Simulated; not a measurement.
# Charge state 0 of Ge_Ga in GaN (F-43m)

Wanted: the geometry of Ge_Ga at charge 0 in GaN (F-43m), and the states that it brings. We take a cell of 54 host atoms with 1 Ga taken out and 1 Ge put in.

Calculated with an electronic-structure code; plane-wave PAW DFT, r2SCAN; relaxation and single points of a defect supercell.

### Step 1. Set-up

The cell holds 54 atoms: 26 Ga, 27 N and 1 Ge. Its edges and angles: a = 9.542 Å, b = 9.542 Å, c = 9.542 Å, α = 60.0°, β = 60.0°, γ = 60.0°. It derives from GaN (space group F-43m). Nearest the centre at fractional (0.333, 0.667, 0.667): Ge35 at 0.00 Å, N30 at 1.95 Å, N18 at 1.95 Å, N34 at 1.95 Å, N36 at 1.95 Å, Ga33 at 3.18 Å, Ga17 at 3.18 Å, Ga29 at 3.18 Å.

Structure file:

```xyz
54
Lattice="0.0000 6.7473 6.7473 6.7473 0.0000 6.7473 6.7473 6.7473 0.0000" Properties=species:S:1:pos:R:3 pbc="T T T"
Ga    0.0000    0.0000    0.0000
N     1.1245    1.1245    1.1245
Ga    2.2491    2.2491    0.0000
N     3.3736    3.3736    1.1245
Ga    4.4982    4.4982    0.0000
N     5.6227    5.6227    1.1245
Ga    2.2491    0.0000    2.2491
N     3.3736    1.1245    3.3736
Ga    4.4982    2.2491    2.2491
N     5.6227    3.3736    3.3736
Ga    6.7473    4.4982    2.2491
N     7.8718    5.6227    3.3736
Ga    4.4982    0.0000    4.4982
N     5.6227    1.1245    5.6227
Ga    6.7473    2.2491    4.4982
N     7.8718    3.3736    5.6227
Ga    8.9964    4.4982    4.4982
N    10.1209    5.6227    5.6227
Ga    0.0000    2.2491    2.2491
N     1.1245    3.3736    3.3736
Ga    2.2491    4.4982    2.2491
N     3.3736    5.6227    3.3736
Ga    4.4982    6.7473    2.2491
N     5.6227    7.8718    3.3736
Ga    2.2491    2.2491    4.4982
N     3.3736    3.3736    5.6227
Ga    4.4982    4.4982    4.4982
N     5.6227    5.6227    5.6227
Ga    6.7473    6.7473    4.4982
N     7.8718    7.8718    5.6227
Ga    4.4982    2.2491    6.7473
N     5.6227    3.3736    7.8718
Ga    6.7473    4.4982    6.7473
N     7.8718    5.6227    7.8718
Ge    8.9964    6.7473    6.7473
N    10.1209    7.8718    7.8718
Ga    0.0000    4.4982    4.4982
N     1.1245    5.6227    5.6227
Ga    2.2491    6.7473    4.4982
N     3.3736    7.8718    5.6227
Ga    4.4982    8.9964    4.4982
N     5.6227   10.1209    5.6227
Ga    2.2491    4.4982    6.7473
N     3.3736    5.6227    7.8718
Ga    4.4982    6.7473    6.7473
N     5.6227    7.8718    7.8718
Ga    6.7473    8.9964    6.7473
N     7.8718   10.1209    7.8718
Ga    4.4982    4.4982    8.9964
N     5.6227    5.6227   10.1209
Ga    6.7473    6.7473    8.9964
N     7.8718    7.8718   10.1209
Ga    8.9964    8.9964    8.9964
N    10.1209   10.1209   10.1209
```

Screening for the image-charge correction: ε∞ = 6.00, ε0 = 10.56, computed on the host (DFPT, PBEsol, on the r2SCAN cell), and a cell off the functional's own equilibrium shifts the ionic part.

The cell's shortest repeat is 9.5 Å.

Spin is on, and the cell's moment is fixed at 1 μB.

### Step 2. Geometry, r2SCAN

Random displacements of about 0.05 Å break the site symmetry at the start, so that the relaxation can reach a distorted minimum if there is one. Forces are taken on a 2×2×2 shifted mesh. The electron count is odd, so at least one spin is unpaired; this run locks the moment at 1 μB.

Input file q0_M1.relax/input.yaml:

```yaml
crystal:
  lattice:
    - [0.0, 6.74729083, 6.74729083]
    - [6.74729083, 0.0, 6.74729083]
    - [6.74729083, 6.74729083, 0.0]
  atoms:
    - { symbol: Ga, position: [0.0, 0.0, 0.0] }
    - { symbol: "N", position: [0.08333333, 0.08333333, 0.08333333] }
    - { symbol: Ga, position: [0.0, 0.0, 0.33333333] }
    - { symbol: "N", position: [0.08333333, 0.08333333, 0.41666667] }
    - { symbol: Ga, position: [0.0, 0.0, 0.66666667] }
    - { symbol: "N", position: [0.08333333, 0.08333333, 0.75] }
    - { symbol: Ga, position: [0.0, 0.33333333, 0.0] }
    - { symbol: "N", position: [0.08333333, 0.41666667, 0.08333333] }
    - { symbol: Ga, position: [0.0, 0.33333333, 0.33333333] }
    - { symbol: "N", position: [0.08333333, 0.41666667, 0.41666667] }
    - { symbol: Ga, position: [0.0, 0.33333333, 0.66666667] }
    - { symbol: "N", position: [0.08333333, 0.41666667, 0.75] }
    - { symbol: Ga, position: [0.0, 0.66666667, 0.0] }
    - { symbol: "N", position: [0.08333333, 0.75, 0.08333333] }
    - { symbol: Ga, position: [0.0, 0.66666667, 0.33333333] }
    - { symbol: "N", position: [0.08333333, 0.75, 0.41666667] }
    - { symbol: Ga, position: [0.0, 0.66666667, 0.66666667] }
    - { symbol: "N", position: [0.08333333, 0.75, 0.75] }
    - { symbol: Ga, position: [0.33333333, 0.0, 0.0] }
    - { symbol: "N", position: [0.41666667, 0.08333333, 0.08333333] }
    - { symbol: Ga, position: [0.33333333, 0.0, 0.33333333] }
    - { symbol: "N", position: [0.41666667, 0.08333333, 0.41666667] }
    - { symbol: Ga, position: [0.33333333, 0.0, 0.66666667] }
    - { symbol: "N", position: [0.41666667, 0.08333333, 0.75] }
    - { symbol: Ga, position: [0.33333333, 0.33333333, 0.0] }
    - { symbol: "N", position: [0.41666667, 0.41666667, 0.08333333] }
    - { symbol: Ga, position: [0.33333333, 0.33333333, 0.33333333] }
    - { symbol: "N", position: [0.41666667, 0.41666667, 0.41666667] }
    - { symbol: Ga, position: [0.33333333, 0.33333333, 0.66666667] }
    - { symbol: "N", position: [0.41666667, 0.41666667, 0.75] }
    - { symbol: Ga, position: [0.33333333, 0.66666667, 0.0] }
    - { symbol: "N", position: [0.41666667, 0.75, 0.08333333] }
    - { symbol: Ga, position: [0.33333333, 0.66666667, 0.33333333] }
    - { symbol: "N", position: [0.41666667, 0.75, 0.41666667] }
    - { symbol: Ge, position: [0.33333333, 0.66666667, 0.66666667] }
    - { symbol: "N", position: [0.41666667, 0.75, 0.75] }
    - { symbol: Ga, position: [0.66666667, 0.0, 0.0] }
    - { symbol: "N", position: [0.75, 0.08333333, 0.08333333] }
    - { symbol: Ga, position: [0.66666667, 0.0, 0.33333333] }
    - { symbol: "N", position: [0.75, 0.08333333, 0.41666667] }
    - { symbol: Ga, position: [0.66666667, 0.0, 0.66666667] }
    - { symbol: "N", position: [0.75, 0.08333333, 0.75] }
    - { symbol: Ga, position: [0.66666667, 0.33333333, 0.0] }
    - { symbol: "N", position: [0.75, 0.41666667, 0.08333333] }
    - { symbol: Ga, position: [0.66666667, 0.33333333, 0.33333333] }
    - { symbol: "N", position: [0.75, 0.41666667, 0.41666667] }
    - { symbol: Ga, position: [0.66666667, 0.33333333, 0.66666667] }
    - { symbol: "N", position: [0.75, 0.41666667, 0.75] }
    - { symbol: Ga, position: [0.66666667, 0.66666667, 0.0] }
    - { symbol: "N", position: [0.75, 0.75, 0.08333333] }
    - { symbol: Ga, position: [0.66666667, 0.66666667, 0.33333333] }
    - { symbol: "N", position: [0.75, 0.75, 0.41666667] }
    - { symbol: Ga, position: [0.66666667, 0.66666667, 0.66666667] }
    - { symbol: "N", position: [0.75, 0.75, 0.75] }
  host:
    repeats: [3, 3, 3]
    atoms:
      - { symbol: Ga, position: [0.0, 0.0, 0.0] }
      - { symbol: "N", position: [0.25, 0.25, 0.25] }
basis:
  ecutwfc: 500
  xc_grid: 2
hamiltonian:
  xc: r2scan
  pseudopotentials: { kind: paw, paw: { folder: soft_1 } }
kpoints:
  mp_grid: { grid: [2, 2, 2], shift: [0.5, 0.5, 0.5] }
magnetization:
  spin_polarized: true
  initial_magnetization: 1
  spin_locking: { lock_magnetization: hard }
scf:
  occupations: { method: fixed }
  max_iter: 100
output:
  forces: true
  charged_corrections:
    epsilon: 6.0
    static_epsilon: 10.56
    defect_position: [0.333333, 0.666667, 0.666667]
relax:
  f_tol: 0.02
  max_steps: 80
  random_displacement: { amplitude: 0.05, seed: 7185 }
checkpoint:
  write: "../q0_M1.relax.run"
  compress: false
  write_wavefunctions: true
  write_every: 100000
```

Launch:

```console
dft run input.yaml --threads 4 --pin off --max-ram 15073MiB --backend cpu --events-out ev --progress --plain --runs-dir out
```

Numbers of over 12 decimals in the logs are rounded to 6 here.

The log of the run:

```text
[... repeated set-up lines and file paths are left out, and long positions are rounded to six places ...]
Warning: This run holds its total moment fixed (magnetization.spin_locking.lock_magnetization: hard) and mixes its density by anderson or broyden (scf.mixing.algorithm, typed or taken by auto). [...]
Engine: dft, aarch64-unknown-linux-gnu
Pseudopotentials: kind: paw
Pseudopotential: Ga, paw, valence charge 13, recommended cutoff 500 eV (meta_gga), soft_1/Ga.paw
Pseudopotential: N, paw, valence charge 5, recommended cutoff 500 eV (meta_gga), soft_1/N.paw
Pseudopotential: Ge, paw, valence charge 14, recommended cutoff 500 eV (meta_gga), soft_1/Ge.paw
Functional definition: r2SCAN
  parameter k0 = 0.174
  parameter k1 = 0.065
  parameter a1 = 4.9479
  exchange = r2scan_x(k0 = k0, k1 = k1, a1 = a1)
  correlation = r2scan_c
Crystal: 54 atoms, lattice volume = 614.353 Å³
Basis set: ecut = 500 eV, 15593 PW (Γ), exchange–correlation on 144×144×144 points (8 copies of the dense FFT grid, shifted against one another)
Bands: 298, of which v1, the nominal top of the filled ones, is band 244 counted from 1 (243 counted from 0)
Symmetry: 1 space group operations
k-points: 4 of 8 (time reversal used)
Non-local potential: Ga, projectors of the file, l = 0: 2, l = 1: 2, l = 2: 3, l = 3: 1
Non-local potential: N, projectors of the file, l = 0: 2, l = 1: 2, l = 2: 1
Non-local potential: Ge, projectors of the file, l = 0: 2, l = 1: 2, l = 2: 3, l = 3: 1
PAW form: soft (Blöchl's): semilocal exchange-correlation on the pseudo side does not see the compensation charge
PAW frozen core: Ga, regenerated for the run's functional (the file was generated under x = pbe(κ = 0.804, μ = 0.219515), c = pbe(β = 0.066725))
PAW frozen core: N, regenerated for the run's functional (the file was generated under x = pbe(κ = 0.804, μ = 0.219515), c = pbe(β = 0.066725))
PAW frozen core: Ge, regenerated for the run's functional (the file was generated under x = pbe(κ = 0.804, μ = 0.219515), c = pbe(β = 0.066725))
PAW one-centre angular grid: Ga, 590 points (default); XC on 160 Gauss nodes
PAW one-centre angular grid: N, 302 points (default); XC on 160 Gauss nodes
PAW one-centre angular grid: Ge, 590 points (default); XC on 160 Gauss nodes
Initial density: superposition of atomic densities (chi_scale 0.1, normalization cell, long waves kept (reshape's long-wave potential 0.07 eV rms))
Starting moments: Σ|m| = 1 μB on 54 of 54 sites
Initial wavefunctions: pseudopotential atomic-orbital guess
Functional: x = r2scan, c = r2scan; τ floored in thin density (d = 2e-4 eV/Å³)
SCF iter   1: F=—  HF=-113284.311743 eV  |F-HF|=—  |Δ(HF+E_count)|=         —  Δρ=5.91e-2 (↑5.68e-2 ↓5.91e-2)  dr2=6.96e1  dr2_τ=1.94e0  dr2_m=2.65e-2  M=1.000 μB ∫|m|=1.038 μB  β_m=1.20  ethr=3.10e-3  ⟨swp⟩=4.5  Hψ=8190  notcnv=0  defer=390
preconditioner: auto → Resta (q_TF=auto, 2.625 Å⁻¹)  ε∞=4.4  [insulator: Δε(μ)=0.589 eV  Ē_g=18.059 eV  n_scr=168 (ndim 8)  ℏωp=33.1 eV  f_vac=0.000  ε∞_Penn≈4.4]
spin=Collinear: Resta preconditioning applied to the charge; magnetization (m = ρ↑ − ρ↓) channel mixes plain (no charge-response kernel on spin).
SCF iter   2: F=—  HF=-113272.692626 eV  |F-HF|=—  |Δ(HF+E_count)|=    1.16e1  Δρ=3.68e-2 (↑3.68e-2 ↓3.63e-2)  dr2=2.45e1  dr2_τ=9.95e-2  dr2_m=2.04e-3  M=1.000 μB ∫|m|=1.075 μB  β_m=1.20  ethr=3.10e-3  ⟨swp⟩=2.0  Hψ=4041  notcnv=0  defer=400  κ⁻¹=1.0e0(r=1)
SCF iter   3: F=—  HF=-113270.572169 eV  |F-HF|=—  |Δ(HF+E_count)|=    2.12e0  Δρ=1.70e-2 (↑1.65e-2 ↓1.70e-2)  dr2=3.78e0  dr2_τ=2.25e-2  dr2_m=2.32e-3  M=1.000 μB ∫|m|=1.105 μB  β_m=1.20  ethr=3.10e-3  ⟨swp⟩=2.1  Hψ=3909  notcnv=0  defer=417  κ⁻¹=7.3e-2(r=2)
SCF iter   4: F=—  HF=-113270.531374 eV  |F-HF|=—  |Δ(HF+E_count)|=   4.08e-2  Δρ=9.58e-3 (↑9.58e-3 ↓9.34e-3)  dr2=1.22e0  dr2_τ=1.16e-2  dr2_m=3.25e-4  M=1.000 μB ∫|m|=1.105 μB  β_m=1.20  ethr=7.77e-4  ⟨swp⟩=2.0  Hψ=2639  notcnv=0  defer=416  κ⁻¹=9.7e-3(r=3)
SCF iter   5: F=—  HF=-113270.464199 eV  |F-HF|=—  |Δ(HF+E_count)|=   6.72e-2  Δρ=2.39e-3 (↑2.39e-3 ↓1.97e-3)  dr2=6.41e-2  dr2_τ=4.35e-4  dr2_m=1.02e-3  M=1.000 μB ∫|m|=1.095 μB  β_m=1.20  ethr=2.51e-4  ⟨swp⟩=2.5  Hψ=3260  notcnv=0  defer=419  κ⁻¹=3.0e-4(r=4)
SCF iter   6: F=—  HF=-113270.492010 eV  |F-HF|=—  |Δ(HF+E_count)|=   2.78e-2  Δρ=1.79e-3 (↑1.54e-3 ↓1.79e-3)  dr2=2.88e-2  dr2_τ=1.92e-4  dr2_m=1.61e-4  M=1.000 μB ∫|m|=1.101 μB  β_m=1.20  ethr=1.32e-5  ⟨swp⟩=2.6  Hψ=3967  notcnv=0  defer=420  κ⁻¹=2.6e-4(r=5)
SCF iter   7: F=—  HF=-113270.513178 eV  |F-HF|=—  |Δ(HF+E_count)|=   2.12e-2  Δρ=7.60e-4 (↑7.60e-4 ↓6.92e-4)  dr2=6.19e-3  dr2_τ=3.96e-5  dr2_m=1.49e-4  M=1.000 μB ∫|m|=1.101 μB  β_m=1.20  ethr=5.90e-6  ⟨swp⟩=2.1  Hψ=3961  notcnv=0  defer=420  κ⁻¹=5.2e-5(r=6)
SCF iter   8: F=—  HF=-113270.514898 eV  |F-HF|=—  |Δ(HF+E_count)|=   1.72e-3  Δρ=2.42e-4 (↑2.14e-4 ↓2.42e-4)  dr2=8.55e-4  dr2_τ=9.23e-6  dr2_m=1.28e-5  M=1.000 μB ∫|m|=1.100 μB  β_m=1.20  ethr=1.27e-6  ⟨swp⟩=2.0  Hψ=4348  notcnv=0  defer=420  κ⁻¹=2.5e-5(r=7)
SCF iter   9: F=—  HF=-113270.514825 eV  |F-HF|=—  |Δ(HF+E_count)|=   7.32e-5  Δρ=9.90e-5 (↑8.66e-5 ↓9.90e-5)  dr2=8.84e-5  dr2_τ=1.13e-6  dr2_m=3.35e-6  M=1.000 μB ∫|m|=1.100 μB  β_m=1.20  ethr=1.76e-7  ⟨swp⟩=2.0  Hψ=3943  notcnv=0  defer=420  κ⁻¹=2.4e-6(r=8)
SCF iter  10: F=—  HF=-113270.515024 eV  |F-HF|=—  |Δ(HF+E_count)|=   1.99e-4  Δρ=6.17e-5 (↑6.17e-5 ↓5.47e-5)  dr2=3.48e-5  dr2_τ=4.00e-7  dr2_m=3.26e-7  M=1.000 μB ∫|m|=1.099 μB  β_m=1.20  ethr=1.82e-8  ⟨swp⟩=2.0  Hψ=3896  notcnv=0  defer=420  κ⁻¹=1.4e-6(r=8)
SCF iter  11: F=—  HF=-113270.515141 eV  |F-HF|=—  |Δ(HF+E_count)|=   1.17e-4  Δρ=2.86e-5 (↑2.65e-5 ↓2.86e-5)  dr2=6.02e-6  dr2_τ=7.61e-8  dr2_m=9.26e-8  M=1.000 μB ∫|m|=1.099 μB  β_m=1.20  ethr=2.05e-9  ⟨swp⟩=2.0  Hψ=8037  notcnv=0  κ⁻¹=1.5e-6(r=8)
SCF iter  12: F=-113270.515165 eV  HF=-113270.515158 eV  |F-HF|=6.19e-6  |Δ(HF+E_count)|=   1.78e-5  Δρ=1.83e-5 (↑1.83e-5 ↓1.74e-5)  dr2=3.05e-6  dr2_τ=2.68e-8  dr2_m=1.09e-8  M=1.000 μB ∫|m|=1.100 μB  ethr=1.24e-9  ⟨swp⟩=3.0  Hψ=6187  notcnv=0
SCF 1 converged in 12 iterations: F = -113270.515165 eV  dr2 = 3.05e-6
  greatest PAW one-centre occupation: 0.998 electrons in one spin orbital (limit 2), on the Ge atom at site 34 (counted from 0), in its partial waves of l = 2
relax step   1: F+E_penalty+E_count = -113270.51516457 eV  Δ(F+E_penalty+E_count) = +0.000e0 eV  max|allowed force component| = 2.155e0 eV/Å  Δτ_max = 0.0000 Å  (12 SCF iters, dr2 threshold 1.00e-5 eV, accepted)
[... the SCF cycles and remarks between the steps are left out from here to the last step ...]
relax step   2: F+E_penalty+E_count = -113271.64664984 eV  Δ(F+E_penalty+E_count) = -1.131e0 eV  max|allowed force component| = 1.255e0 eV/Å  Δτ_max = 0.0456 Å  (8 SCF iters, dr2 threshold 1.00e-4 eV, accepted)
relax step   3: F+E_penalty+E_count = -113271.98490407 eV  Δ(F+E_penalty+E_count) = -3.383e-1 eV  max|allowed force component| = 7.618e-1 eV/Å  Δτ_max = 0.1146 Å  (8 SCF iters, dr2 threshold 9.85e-5 eV, accepted)
relax step   4: F+E_penalty+E_count = -113272.11300570 eV  Δ(F+E_penalty+E_count) = -1.281e-1 eV  max|allowed force component| = 8.844e-2 eV/Å  Δτ_max = 0.0644 Å  (6 SCF iters, dr2 threshold 1.00e-4 eV, accepted)
relax step   5: F+E_penalty+E_count = -113272.11567661 eV  Δ(F+E_penalty+E_count) = -2.671e-3 eV  max|allowed force component| = 8.204e-3 eV/Å  Δτ_max = 0.0087 Å  (7 SCF iters, dr2 threshold 4.89e-7 eV, accepted)
iter 1 solved again at ethr=1.76e-11 eV; its pass at ethr=3.10e-3 eV (dr2=8.57e-8 eV) is discarded
SCF iter   1: F=—  HF=-113272.115677 eV  |F-HF|=—  |Δ(HF+E_count)|=         —  Δρ=2.16e-6 (↑2.16e-6 ↓2.06e-6)  dr2=8.55e-8  dr2_τ=6.80e-10  dr2_m=1.85e-9  M=1.000 μB ∫|m|=1.088 μB  β_m=1.20  ethr=1.76e-11  ⟨swp⟩=1.0  Hψ=6056  notcnv=0  defer=394
SCF iter   2: F=-113272.115677 eV  HF=-113272.115677 eV  |F-HF|=9.55e-9  |Δ(HF+E_count)|=   1.07e-8  Δρ=1.47e-6 (↑1.41e-6 ↓1.47e-6)  dr2=4.56e-8  dr2_τ=2.22e-10  dr2_m=6.10e-11  M=1.000 μB ∫|m|=1.088 μB  ethr=1.76e-11  ⟨swp⟩=2.0  Hψ=4588  notcnv=0
SCF 6 converged in 2 iterations: F = -113272.115677 eV  dr2 = 4.56e-8
relax step   6: F+E_penalty+E_count = -113272.11567662 eV  Δ(F+E_penalty+E_count) = -1.432e-8 eV  max|allowed force component| = 8.205e-3 eV/Å  Δτ_max = 0.0000 Å  (2 SCF iters, accepted)
NSCF: frozen V_eff on 4 k-points
the band table was solved once a step of the walk had ended and its energy, with any forces and stress, was formed, with the checks that follow a solve (9259 applications of the Hamiltonian). They found nothing against the state; [...]
iter 1 solved again at ethr=9.38e-12 eV; its pass at ethr=3.10e-3 eV (dr2=4.57e-8 eV) is discarded
SCF iter   1: F=—  HF=-113272.115677 eV  |F-HF|=—  |Δ(HF+E_count)|=         —  Δρ=1.47e-6 (↑1.41e-6 ↓1.47e-6)  dr2=4.55e-8  dr2_τ=2.22e-10  dr2_m=6.08e-11  M=1.000 μB ∫|m|=1.088 μB  β_m=1.20  ethr=9.38e-12  ⟨swp⟩=1.1  Hψ=6625  notcnv=0
SCF iter   2: F=-113272.115677 eV  HF=-113272.115677 eV  |F-HF|=7.80e-9  |Δ(HF+E_count)|=   6.98e-9  Δρ=1.06e-6 (↑1.06e-6 ↓1.06e-6)  dr2=2.70e-8  dr2_τ=1.18e-10  dr2_m=3.14e-12  M=1.000 μB ∫|m|=1.088 μB  ethr=9.35e-12  ⟨swp⟩=2.0  Hψ=4364  notcnv=0
SCF 7 converged in 2 iterations: F = -113272.115677 eV  dr2 = 2.70e-8
NSCF: frozen V_eff on 4 k-points
the band table was solved once a step of the walk had ended and its energy, with any forces and stress, was formed, with the checks that follow a solve (7180 applications of the Hamiltonian). They found nothing against the state; [...]
SCF converged after 2 iterations
Stability not checked: this state was not tested for a lower state beside it, because the mixer in use, unlike msr1, does not test its closes by its own steps (another_mixer; see scf.mixing.algorithm and scf.lower_state_search)
Magnetization: 1.0000 μB (244.0000 up, 243.0000 down)
Absolute magnetization: 1.0422 μB (∫|ρ↑−ρ↓|, with the PAW one-centre terms)
Spin contamination: 0.0003 ħ² per cell (⟨S²⟩ above its minimum at these occupations)
Per-site moments (μB) at R_I (Å): [(0.0015136, 0.802226), (0.015645, 0.801450), (0.00156198, 0.802149), [... 51 left out ...]
Free energy (F): -113272.115677 eV
Harris-Foulkes:  -113272.115677 eV  (|F-HF|=7.80e-9)
Internal energy: -113272.115677 eV  (E = F + TS)
E sigma→0 (E₀):  -113272.115677 eV
Fermi energy:    12.725264 (↑ 13.192364, ↓ 9.421839) eV
--- Per-component energies (eV) ---
  E_band       = -493.504823
  E_kinetic    = 6478.081313
  E_local      = -38805.164308  (includes V_loc(G=0)·N_el)
  E_nonlocal   = -1122.081739
  E_hartree    = 24311.217345
  E_xc         = -3138.637430
  E_vxc        = -3795.114316  (∫ρ·V_xc dr)
  E_paw        = -57833.105739  (= ΣΔE_a)
  E_vpaw       = -12078.952916  (= ΣTr[D̂ρ^β])
  E_aug_tail   = 0.000441  (compensation charges beyond the density's cutoff)
  E_vtau       = 207.292579  (kinetic-family band-sum trace: ∫τ·v_τ [+ j·A + Jᵃ·Aᵃ] dr)
  E_ewald      = -43143.561849
  E_core_change = -18.863709  (= ΣΔE_core)
  E_smearing   = -0.000000  (= −TS)
  E_closure    = -0.000000  (closes the sum)
  Σ components = -113272.115677   (vs F -113272.115677, Δ=0.00e0)
--- Forces (eV/Å), atoms counted from 1 ---
  atom   1  Ga    -0.00075349    -0.00068771     0.00001187
  atom   2  N      0.00019476    -0.00044748    -0.00052951
  [... 14 atoms left out ...]
  atom  17  Ga    -0.00071828     0.00252129     0.00196576
  atom  18  N      0.00724019    -0.00663515    -0.00626713
  [... 6 atoms left out ...]
  atom  25  Ga     0.00069738    -0.00151199     0.00086817
  [... 3 atoms left out ...]
  atom  29  Ga     0.00198170     0.00005462     0.00125600
  atom  30  N     -0.00606181     0.00820422    -0.00594946
  [... 2 atoms left out ...]
  atom  33  Ga     0.00196845     0.00208453    -0.00022425
  atom  34  N     -0.00522146    -0.00560709     0.00717380
  atom  35  Ge     0.00146413     0.00114017     0.00160642
  atom  36  N      0.00212210     0.00315847     0.00306089
  [... 10 atoms left out ...]
  atom  47  Ga     0.00004886    -0.00032382     0.00096333
  [... 7 atoms left out ...]
  max |Σ_I F_I| component: 3.50e-3 eV/Å
--- Band table (eV; the first three rows and the last of 8) ---
  k-point 0 ↑: bands = ["-15.3311", "-15.3311", "-15.3309", "-15.2172", [... 290 left out ...] "18.8546", "18.9217", "19.7185", "19.9680"]
  k-point 1 ↑: bands = ["-15.3311", "-15.3311", "-15.3309", "-15.2172", [... 290 left out ...] "18.4408", "19.0554", "19.1753", "19.6081"]
  [... further k-points left out ...]
--- Relaxed structure (6 steps of the walk, 6 accepted, 0 SCFs on fresh bases) ---
  F+E_penalty+E_count = -113272.11567662 eV   max|allowed force component| = 8.205e-3 eV/Å
  atoms:
    - { symbol: Ga, position: [-0.000400, 0.000772, 0.000431] }
    - { symbol: N, position: [0.083151, 0.083831, 0.083485] }
    [... 14 atoms left out ...]
    - { symbol: Ga, position: [-0.000321, 0.666009, 0.665657] }
    - { symbol: N, position: [0.090178, 0.748113, 0.747771] }
    [... 6 atoms left out ...]
    - { symbol: Ga, position: [0.332192, 0.333546, 0.002435] }
    [... 3 atoms left out ...]
    - { symbol: Ga, position: [0.332148, 0.333541, 0.665649] }
    - { symbol: N, position: [0.414260, 0.424025, 0.747766] }
    [... 2 atoms left out ...]
    - { symbol: Ga, position: [0.332148, 0.666004, 0.333186] }
    - { symbol: N, position: [0.414276, 0.748110, 0.423667] }
    - { symbol: Ge, position: [0.333291, 0.667136, 0.666787] }
    - { symbol: N, position: [0.414392, 0.748239, 0.747894] }
    [... 10 atoms left out ...]
    - { symbol: Ga, position: [0.668923, 0.333566, 0.665692] }
    [... 7 atoms left out ...]
```

Run time: 13 min. Hardware: 4 threads of Arm Neoverse V1, shared host; peak memory 6.1 GiB; 50 min of CPU time.

(Part 1 of 2 ends here.)

[Logs are printed without paths, hosts, clocks, repeated set-up lines and the standing remarks that a program may print on its own settings, such as how far it seeks lower states.]

[Hosts, paths, dates, database ids (printed as entryN), source tags and the programs' standing remarks are cut or masked in the printed files.]

[A defect's name tells the site on which it was built; relaxed atoms can leave that site.]

[For some hosts the program warned that the k-mesh of the response run may be too coarse for force constants and the static dielectric constant; such warnings are not shown here.]
